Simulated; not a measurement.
## Carriers in InSb: cost of one run

DFT r2SCAN, scalar-relativistic, plane waves, PAW; PAW set soft_1. The cell holds 2 atoms.

Contents of input.yaml:

```yaml
crystal:
  lattice:
    - [0.0, 3.2784156042, 3.2784156042]
    - [3.2784156042, 0.0, 3.2784156042]
    - [3.2784156042, 3.2784156042, 0.0]
  atoms:
    - { symbol: Sb, position: [0.0, 0.0, 0.0] }
    - { symbol: In, position: [0.25, 0.25, 0.25] }
kpoints:
  mp_grid: { grid: [12, 12, 12] }
hamiltonian:
  xc: r2scan
  pseudopotentials: { kind: paw, paw: { folder: soft_1 } }
scf:
  occupations: { method: fermi_dirac, width: 0.025 }
output:
  forces: true
  stress: true
  eigenvalues: true
relax:
  adjacent_minimum: "off"
  f_tol: 0.001
  max_steps: 60
  cell: { stress_tol: 0.01 }
```

Command:

```console
> dft run input.yaml --threads 4 --pin off --max-ram 9216MiB --backend cpu --events-out ev --progress --plain --runs-dir out
```

The cutoff in use is 500 eV. For reference, a run of the same kind (2 atoms, 29 k-points, 18 bands and 1,807 plane waves; 31 SCF cycles) took 29 s and 0.61 GiB on the same hardware.

What time and memory should one allow on 4 threads of Intel Xeon at 2.50GHz (Skylake/Cascade Lake), shared host?

A cutoff of 500 eV is a sphere of radius 11.5 Å⁻¹, so a cell of 70 Å³ holds about V·G³/6π² = 1,789 plane waves. At two electrons a band, the 28 electrons need 14 bands, and 4 more are carried. Symmetry cuts the 12×12×12 mesh from 1728 to 72 points. The run has 72 k-points, 18 bands and 1,807 plane waves. Taking the work of a cycle as k-points × spins × bands × plane waves, that is 2.5 times the reference, or 72 s at the reference's 31 cycles. The run needed 17 SCF cycles over 3 ionic steps, which makes it about 39 s. One copy of the wavefunctions takes 0.035 GiB at 16 bytes a coefficient, against 0.014 GiB in the reference; grids, projectors and work arrays come on top. Measured: about 35 s, with a peak of 0.68 GiB. The estimate holds within 25 %.

[Launcher and loader lines and one remark on files are left out of these logs.]

[Logs are printed without paths, hosts, clocks, repeated set-up lines and the standing remarks that a program may print on its own settings, such as how far it seeks lower states.]

[Hosts, paths, dates, database ids (printed as entryN), source tags and the programs' standing remarks are cut or masked in the printed files.]
